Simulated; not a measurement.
## YGeB in the AlB2 type: lattice stability ahead of a resistivity run

Question: is the lattice of YGeB in the AlB2 type stable, and if so, what are its coupling constant and resistivity?

Calculated with an electronic-structure code; DFT PBE, scalar-relativistic, plane waves, PAW; PAW set soft_1.

The structure was built from a prototype and need not be the compound's stable phase.

**1. Set-up**

It takes space group P-6m2 (No. 187, hexagonal). The conventional cell has a = 4.100 Å, b = 4.100 Å, c = 4.305 Å, α = 90.00°, β = 90.00°, γ = 120.00°. Y has 6 B at 3.20 Å and 6 Ge at 3.20 Å nearest. Nearest to B lie 3 Ge at 2.37 Å and 6 Y at 3.20 Å. Nearest to Ge lie 3 B at 2.37 Å and 6 Y at 3.20 Å. Farther neighbours are not listed.

**2. A first look on a coarse mesh**

One cheap point first: pressure, gap and cost.

File input.yaml:

```yaml
crystal:
  lattice:
    - [4.10016, 0.0, 0.0]
    - [-2.05008, 3.55085, 0.0]
    - [0.0, 0.0, 4.30517]
  atoms:
    - { symbol: "Y", position: [0.0, 0.0, 0.0] }
    - { symbol: B, position: [0.33333333, 0.66666667, 0.5] }
    - { symbol: Ge, position: [0.66666667, 0.33333333, 0.5] }
kpoints:
  mp_grid: { grid: [6, 6, 4] }
hamiltonian:
  xc: pbe
  pseudopotentials: { kind: paw, paw: { folder: soft_1 } }
scf:
  occupations: { method: gaussian, width: 0.1 }
output:
  forces: true
  stress: true
  eigenvalues: true
```

Run with:

```sh
$ dft run input.yaml --threads 4 --pin off --max-ram 12288MiB --backend cpu --events-out ev --progress --plain --runs-dir out
```

Numbers of over 12 decimals in the logs are rounded to 6 here.

Log:

```text
[the first part of the log is left out]
E sigma→0 (E₀):  -8299.858866 eV
Entropy (-TS):   -0.007730 eV (-2.577 meV/atom)
Fermi energy:    9.403452 eV
--- Per-component energies (eV) ---
  E_band       = -254.699819
  E_kinetic    = 443.238226
  E_local      = -2862.172064  (includes V_loc(G=0)·N_el)
  E_nonlocal   = 252.631701
  E_hartree    = 1273.568200
  E_xc         = -278.610061
  E_vxc        = -303.388444  (∫ρ·V_xc dr)
  E_paw        = -4906.921343  (= ΣΔE_a)
  E_vpaw       = -332.146007  (= ΣTr[D̂ρ^β])
  E_aug_tail   = 0.000043  (compensation charges beyond the density's cutoff)
  E_ewald      = -2221.589704
  E_smearing   = -0.007730  (= −TS)
  E_closure    = 0.000000  (closes the sum)
  Σ components = -8299.862731   (vs F -8299.862731, Δ=0.00e0)
--- Forces (eV/Å), atoms counted from 1 ---
  atom   1  Y      0.00000000     0.00000000     0.00000000
  atom   2  B     -0.00000000     0.00000000     0.00000000
  atom   3  Ge     0.00000000    -0.00000000     0.00000000
  max |Σ_I F_I| component: 1.39e-17 eV/Å
--- Stress (GPa, compression-positive) ---
      -19.117065       0.000000       0.000000
        0.000000     -19.117065       0.000000
        0.000000       0.000000     -12.871925
  P = ⅓ Tr σ = -17.0354 GPa (-170.354 kbar)
--- Band table (eV; the first three rows and the last of 21) ---
  k-point 0: bands = ["-33.9190", "-15.3351", "-15.3351", "-15.3002", "-15.3002", "-15.2956", "-13.8982", "-13.7988", "-13.7988", "-1.6360", "7.3497", "7.3497", "7.4185", "8.2448", "8.6240", "11.7222", "11.7222", "11.9706"]
  k-point 1: bands = ["-33.9179", "-15.3341", "-15.3341", "-15.3020", "-15.3020", "-15.2944", "-13.9319", "-13.7957", "-13.7957", "-1.3310", "5.4723", "7.6456", "7.6456", "8.4834", "10.2310", "10.2310", "10.3418", "11.5769"]
  k-point 2: bands = ["-33.9169", "-15.3330", "-15.3330", "-15.3039", "-15.3039", "-15.2933", "-13.9653", "-13.7927", "-13.7927", "-0.9670", "4.3435", "8.0601", "8.0601", "8.7291", "9.6566", "9.6566", "10.6810", "10.6810"]
  k-point 20: bands = ["-33.9090", "-15.3319", "-15.3301", "-15.3102", "-15.3015", "-15.2895", "-13.9263", "-13.8785", "-13.8644", "0.6576", "2.2159", "5.3302", "7.0139", "7.5950", "11.9294", "12.0087", "12.0599", "12.6698"]
```

It took 0.92 s on 4 threads of Arm Neoverse V1, shared host; peak memory 0.35 GiB.

This step gave:

| Item | Value |
| --- | --- |
| pressure | -17.04 GPa |
| volume per atom | 20.89 Å³/atom |
| metallic on mesh | yes |
| gap on the k-mesh | 0 eV |

The start is at -17 GPa on this mesh and has no gap.

**3. Rough relaxation**

Large forces or a large pressure at the start call for a first relaxation with loose thresholds.

Edit input.yaml of step 2 so:

```diff
@@ -10,3 +10,3 @@
 kpoints:
-  mp_grid: { grid: [6, 6, 4] }
+  mp_grid: { grid: [6, 6, 6] }
 hamiltonian:
@@ -20 +20,6 @@
   eigenvalues: true
+relax:
+  adjacent_minimum: "off"
+  f_tol: 0.05
+  max_steps: 80
+  cell: { stress_tol: 0.5 }
```

Log:

```text
[...]
Crystal: 3 atoms, lattice volume = 62.679 Å³
Basis set: ecut = 420 eV, 1203 PW (Γ), exchange–correlation on 60×60×60 points (8 copies of the dense FFT grid, shifted against one another)
Bands: 18, of which v1, the nominal top of the filled ones, is band 14 counted from 1 (13 counted from 0)
Symmetry: 12 space group operations
[...]
k-points: 28 of 216 (time reversal used)
[...]
SCF iter   1: F=—  HF=-8300.215369 eV  |F-HF|=—  |Δ(HF+E_count)|=         —  Δρ=3.40e-2  dr2=1.20e0  ethr=3.10e-3  ⟨swp⟩=5.3  Hψ=2109  notcnv=0
[...]
SCF iter   9: F=-8299.857001 eV  HF=-8299.857001 eV  |F-HF|=1.31e-9  |Δ(HF+E_count)|=   1.81e-8  Δρ=2.02e-6  dr2=4.29e-9  ethr=3.57e-10  ⟨swp⟩=4.4  Hψ=1655  notcnv=0
SCF 1 converged in 9 iterations: F = -8299.857001 eV  dr2 = 4.29e-9
[...]
relax step   1: F+E_penalty+E_count = -8299.85700052 eV  Δ(F+E_penalty+E_count) = +0.000e0 eV  max|allowed force component| = 1.234e-17 eV/Å  Δτ_max = 0.0000 Å  P = -16.809 GPa  Ω = 62.679 Å³  (9 SCF iters, dr2 threshold 1.00e-7 eV, accepted)
Crystal: 3 atoms, lattice volume = 54.417 Å³
Basis set: ecut = 420 eV, 1105 PW (Γ), exchange–correlation on 60×60×60 points (8 copies of the dense FFT grid, shifted against one another)
[...]
iter 1 solved again at ethr=2.97e-4 eV; its pass at ethr=3.10e-3 eV (dr2=8.32e-2 eV) is discarded
[...]
SCF iter   7: F=-8300.637312 eV  HF=-8300.637312 eV  |F-HF|=4.28e-9  |Δ(HF+E_count)|=   5.05e-8  Δρ=6.72e-6  dr2=3.13e-8  ethr=1.07e-9  ⟨swp⟩=5.1  Hψ=2212  notcnv=0
SCF 2 converged in 7 iterations: F = -8300.637312 eV  dr2 = 3.13e-8
relax step   2: F+E_penalty+E_count = -8300.63731207 eV  Δ(F+E_penalty+E_count) = -7.803e-1 eV  max|allowed force component| = 1.179e-16 eV/Å  Δτ_max = 0.0000 Å  P = -12.010 GPa  Ω = 54.417 Å³  energy of the carried Pulay correction = +1.622e-3 eV  (7 SCF iters, dr2 threshold 3.00e-7 eV, accepted)
Crystal: 3 atoms, lattice volume = 48.256 Å³
Basis set: ecut = 420 eV, 949 PW (Γ), exchange–correlation on 60×60×60 points (8 copies of the dense FFT grid, shifted against one another)
[...]
SCF iter   7: F=-8300.997406 eV  HF=-8300.997406 eV  |F-HF|=4.33e-9  |Δ(HF+E_count)|=   2.66e-7  Δρ=6.32e-6  dr2=9.74e-9  ethr=1.07e-9  ⟨swp⟩=5.1  Hψ=2044  notcnv=0
SCF 3 converged in 7 iterations: F = -8300.997406 eV  dr2 = 9.74e-9
relax step   3: F+E_penalty+E_count = -8300.99740579 eV  Δ(F+E_penalty+E_count) = -3.601e-1 eV  max|allowed force component| = 3.242e-16 eV/Å  Δτ_max = 0.0000 Å  P = -2.003 GPa  Ω = 48.256 Å³  energy of the carried Pulay correction = +2.979e-3 eV  (7 SCF iters, dr2 threshold 3.00e-7 eV, accepted)
[...]
relax step   4: F+E_penalty+E_count = -8301.00578533 eV  Δ(F+E_penalty+E_count) = -8.380e-3 eV  max|allowed force component| = 2.567e-16 eV/Å  Δτ_max = 0.0000 Å  P = +2.382 GPa  Ω = 47.036 Å³  energy of the carried Pulay correction = +3.247e-3 eV  (6 SCF iters, dr2 threshold 3.00e-7 eV, accepted)
[...]
relax step   5: F+E_penalty+E_count = -8301.01827435 eV  Δ(F+E_penalty+E_count) = -1.249e-2 eV  max|allowed force component| = 1.156e-16 eV/Å  Δτ_max = 0.0000 Å  P = +0.082 GPa  Ω = 47.708 Å³  energy of the carried Pulay correction = +3.094e-3 eV  (5 SCF iters, dr2 threshold 3.00e-7 eV, accepted)
Basis set: ecut = 420 eV, 937 PW (Γ), exchange–correlation on 50×50×60 points (8 copies of the dense FFT grid, shifted against one another)
[...]
SCF iter   5: F=-8301.016465 eV  HF=-8301.016465 eV  |F-HF|=3.84e-10  |Δ(HF+E_count)|=   2.72e-9  Δρ=1.17e-6  dr2=6.12e-10  ethr=1.07e-11  ⟨swp⟩=4.3  Hψ=1552  notcnv=0
SCF 6 converged in 5 iterations: F = -8301.016465 eV  dr2 = 6.12e-10
relax step   6: F+E_penalty+E_count = -8301.01646532 eV  Δ(F+E_penalty+E_count) = +1.809e-3 eV  max|allowed force component| = 1.218e-16 eV/Å  Δτ_max = 0.0000 Å  P = +0.059 GPa  Ω = 47.708 Å³  stress off target by 1.52e-1 GPa  SCF on the basis re-selected at this cell (its energy is not comparable with the rows above)  (5 SCF iters)
basis re-selected at this cell: Δ(F+E_penalty+E_count) = +1.809e-3 eV, ΔP = -0.023 GPa vs the last step (what re-selecting the basis moved, of the pressure what is left beyond the Pulay correction that the steps carried, after the strain that the cell walked since its last selection, with what the two solves' SCF thresholds leave and, on support functions, any second-order correction that the steps lacked; it is no measure of the basis error at this ecutwfc). The dense FFT grid was sized anew with the basis: this SCF ran on 25×25×30 points, the steps before it on 30×30×30, so part of this shift can come from that change (see relax.cell in the input reference). [rest of the remark cut]
SCF converged after 5 iterations
Free energy (F): -8301.016465 eV
[...]
Internal energy: -8301.012319 eV  (E = F + TS)
E sigma→0 (E₀):  -8301.014392 eV
Entropy (-TS):   -0.004146 eV (-1.382 meV/atom)
Fermi energy:    13.060938 eV
[...]
--- Stress (GPa, compression-positive) ---
        0.151544       0.000000       0.000000
        0.000000       0.151544       0.000000
        0.000000       0.000000      -0.126737
  P = ⅓ Tr σ = 0.0588 GPa (0.588 kbar)
--- Band table (eV; the first three rows and the last of 28) ---
  k-point 0: bands = [... 10 lower, 10.1062, 10.7294, 10.7294, 11.4645, 14.3293, 15.9545, 15.9545, 16.3845]
  k-point 1: bands = [... 10 lower, 8.8952, 10.8736, 10.8736, 12.6071, 14.4715, 14.8422, 14.8422, 16.1109]
  k-point 2: bands = [... 10 lower, 7.4907, 11.2232, 11.2232, 13.9702, 13.9702, 14.0268, 14.8414, 15.1226]
  k-point 27: bands = [... 10 lower, 4.6639, 7.8223, 10.4718, 10.8621, 16.1678, 17.0677, 17.5235, 17.6227]
--- Relaxed structure (5 steps of the walk, 5 accepted, 1 SCFs on fresh bases) ---
  F+E_penalty+E_count = -8301.01646532 eV   max|allowed force component| = 1.218e-16 eV/Å   (the final SCF, on the basis selected at the relaxed cell)
  cell:  # Å, volume = 47.7077 Å³
    - [3.639875, 0.0, 0.0]
    - [-1.819937, 3.152224, 0.0]
    - [0.0, 0.0, 4.158002]
  atoms:
    - { symbol: Y, position: [0, 0, 0.0] }
    - { symbol: B, position: [0.333333, 0.666667, 0.5] }
    - { symbol: Ge, position: [0.666667, 0.333333, 0.5] }
```

Wall time 6.8 s (4 threads); peak memory 0.4 GiB.

Relaxation path:

```tsv
step	energy less that of the first step (eV)	largest force component (eV/Å)	pressure (GPa)	volume (Å³)
1	0.0000	0.0000	-16.81	62.68
2	-0.7803	0.0000	-12.01	54.42
3	-1.1404	0.0000	-2.00	48.26
4	-1.1488	0.0000	2.38	47.04
5	-1.1613	0.0000	0.08	47.71
6*	-1.1595	0.0000	0.06	47.71
```

Relaxation steps marked * repeat the geometry before them on a plane-wave basis chosen anew for their cell, so energy and pressure can jump there.

The run keeps the 12 symmetry operations that it works with, so distortions that break them were not tested.

```tsv
conventional cell, symmetrised	before	after	change
a (Å)	4.100	3.640	-11.2 %
b (Å)	4.100	3.640	-11.2 %
c (Å)	4.305	4.158	-3.4 %
volume (Å³/atom)	20.89	15.90	-23.9 %
```

Final coordinates:

```
Y B Ge
1.0
     3.63987    0.00000    0.00000
    -1.81994    3.15222    0.00000
     0.00000    0.00000    4.15800
Y B Ge
1 1 1
Cartesian
  0.0000 0.0000 0.0000
  0.0000 2.1015 2.0790
  1.8199 1.0507 2.0790
```

Numbers from this step:

* pressure: 0.05878 GPa
* volume per atom: 15.90 Å³/atom

The largest force is now zero by symmetry and the largest stress component 0.15 GPa.

**4. Relaxation**

The structure is brought to rest under this functional.

input.yaml, the sections that differ from step 3:

```yaml
crystal:
  lattice:
    - [3.6398745061, 0.0, 0.0]
    - [-1.8199372531, 3.1522237889, 0.0]
    - [0.0, 0.0, 4.1580020215]
  atoms:
    - { symbol: "Y", position: [0.0, 0.0, 0.0] }
    - { symbol: B, position: [0.3333333333, 0.6666666667, 0.5] }
    - { symbol: Ge, position: [0.6666666667, 0.3333333333, 0.5] }
kpoints:
  mp_grid: { grid: [9, 9, 8] }
relax:
  adjacent_minimum: "off"
  f_tol: 0.005
  max_steps: 80
  cell: { stress_tol: 0.05 }
# hamiltonian, scf, output: as in step 3
```

Log:

```text
[the first part of the log is left out]
  E_vxc        = -311.835747  (∫ρ·V_xc dr)
  E_paw        = -4909.107032  (= ΣΔE_a)
  E_vpaw       = -335.657060  (= ΣTr[D̂ρ^β])
  E_aug_tail   = 0.000046  (compensation charges beyond the density's cutoff)
  E_ewald      = -2428.938871
  E_smearing   = -0.001232  (= −TS)
  E_closure    = -0.000000  (closes the sum)
  Σ components = -8301.044716   (vs F -8301.044716, Δ=0.00e0)
[...]
--- Stress (GPa, compression-positive) ---
        0.001185       0.000000       0.000000
        0.000000       0.001185      -0.000000
        0.000000      -0.000000      -0.001586
  P = ⅓ Tr σ = 0.0003 GPa (0.003 kbar)
--- Band table (eV; the first three rows and the last of 60) ---
[...]
--- Relaxed structure (4 steps of the walk, 4 accepted, 1 SCFs on fresh bases) ---
[...]
cell:  # Å, volume = 47.7444 Å³
    - [3.645917, 2.891533652696046e-11, 0.0]
    - [-1.822959, 3.157457, 0.0]
    - [0.0, 0.0, 4.147424]
  atoms:
    - { symbol: Y, position: [0, 0, 0.0] }
    - { symbol: B, position: [0.333333, 0.666667, 0.500000] }
    - { symbol: Ge, position: [0.666667, 0.333333, 0.500000] }
```

Run time: 8.8 s. Hardware: 4 threads; peak memory 0.42 GiB; 33 s of CPU time.

Step by step:

```tsv
step	energy less that of the first step (eV)	largest force component (eV/Å)	pressure (GPa)	volume (Å³)
1	0.0000	0.0000	0.19	47.71
2	-0.0002	0.0000	0.17	47.68
3	-0.0002	0.0000	-0.05	47.76
4	-0.0003	0.0000	0.00	47.74
5	-0.0003	0.0000	0.00	47.74
```

The log counts 1 steps on a newly chosen plane-wave basis, not all of them marked here; energy and pressure can jump at such steps.

```tsv
conventional cell, symmetrised	before	after	change
a (Å)	3.640	3.646	+0.2 %
b (Å)	3.640	3.646	+0.2 %
c (Å)	4.158	4.147	-0.3 %
volume (Å³/atom)	15.90	15.91	+0.1 %
```

Final coordinates:

```cif
data_structure
_symmetry_space_group_name_H-M 'P 1'
_symmetry_Int_Tables_number 1
_cell_length_a 3.6459
_cell_length_b 3.6459
_cell_length_c 4.1474
_cell_angle_alpha 90.000
_cell_angle_beta 90.000
_cell_angle_gamma 120.000
_cell_volume 47.74
loop_
_atom_site_label
_atom_site_type_symbol
_atom_site_fract_x
_atom_site_fract_y
_atom_site_fract_z
_atom_site_occupancy
Y1 Y 0.00000 0.00000 0.00000 1
B2 B 0.33333 0.66667 0.50000 1
Ge3 Ge 0.66667 0.33333 0.50000 1
```

Numbers from this step:

```yaml
pressure: 2.62e-4 GPa
volume_per_atom: 15.91 Å³/atom
```

The largest force is now zero by symmetry and the largest stress component 0.0016 GPa.

**5. Relaxing tightly for phonons**

No force is left; the cell is relaxed once more with another smearing and tight thresholds.

input.yaml, the sections that differ from step 4:

```yaml
crystal:
  lattice:
    - [3.6459172548, 0.0, 0.0]
    - [-1.8229586274, 3.1574569627, 0.0]
    - [0.0, 0.0, 4.1474239252]
  atoms:
    - { symbol: "Y", position: [0.0, 0.0, 0.0] }
    - { symbol: B, position: [0.3333333333, 0.6666666667, 0.5] }
    - { symbol: Ge, position: [0.6666666667, 0.3333333333, 0.5] }
kpoints:
  mp_grid: { grid: [9, 9, 6] }
scf:
  occupations: { method: methfessel_paxton, width: 0.2 }
relax:
  adjacent_minimum: "off"
  f_tol: 0.001
  max_steps: 60
  cell: { stress_tol: 0.01 }
# hamiltonian, output: as in step 4
```

Log:

```text
[the first part of the log is left out]
  E_vxc        = -311.842238  (∫ρ·V_xc dr)
  E_paw        = -4909.141961  (= ΣΔE_a)
  E_vpaw       = -335.721250  (= ΣTr[D̂ρ^β])
  E_aug_tail   = 0.000048  (compensation charges beyond the density's cutoff)
  E_ewald      = -2429.157481
  E_smearing   = -0.000322  (= −TS)
  E_closure    = -0.000000  (closes the sum)
  Σ components = -8301.041422   (vs F -8301.041422, Δ=0.00e0)
[...]
--- Stress (GPa, compression-positive) ---
       -0.000243      -0.000000       0.000000
        0.000000      -0.000243      -0.000000
        0.000000      -0.000000      -0.008162
  P = ⅓ Tr σ = -0.0029 GPa (-0.029 kbar)
--- Band table (eV; the first three rows and the last of 48) ---
[...]
--- Relaxed structure (3 steps of the walk, 3 accepted, 1 SCFs on fresh bases) ---
[...]
cell:  # Å, volume = 47.7302 Å³
    - [3.645058, 0, 0]
    - [-1.822529, 3.156713, 0]
    - [0, 0, 4.148147]
  atoms:
    - { symbol: Y, position: [0, 0, 0] }
    - { symbol: B, position: [0.333333, 0.666667, 0.500000] }
    - { symbol: Ge, position: [0.666667, 0.333333, 0.500000] }
```

Elapsed: 6 s, on 4 threads; peak memory 0.41 GiB.

Little changed from the start: no atom moved by 0.005 Å and no cell edge by 0.1 %.

This step gave:

* pressure: -0.002883 GPa

The largest force is now zero by symmetry and the largest stress component 0.0082 GPa, small enough for phonons.

(Part 1 of 3 ends here.)

[Logs are printed without paths, hosts, clocks, repeated set-up lines and the standing remarks that a program may print on its own settings, such as how far it seeks lower states.]

[Hosts, paths, dates, database ids (printed as entryN), source tags and the programs' standing remarks are cut or masked in the printed files.]
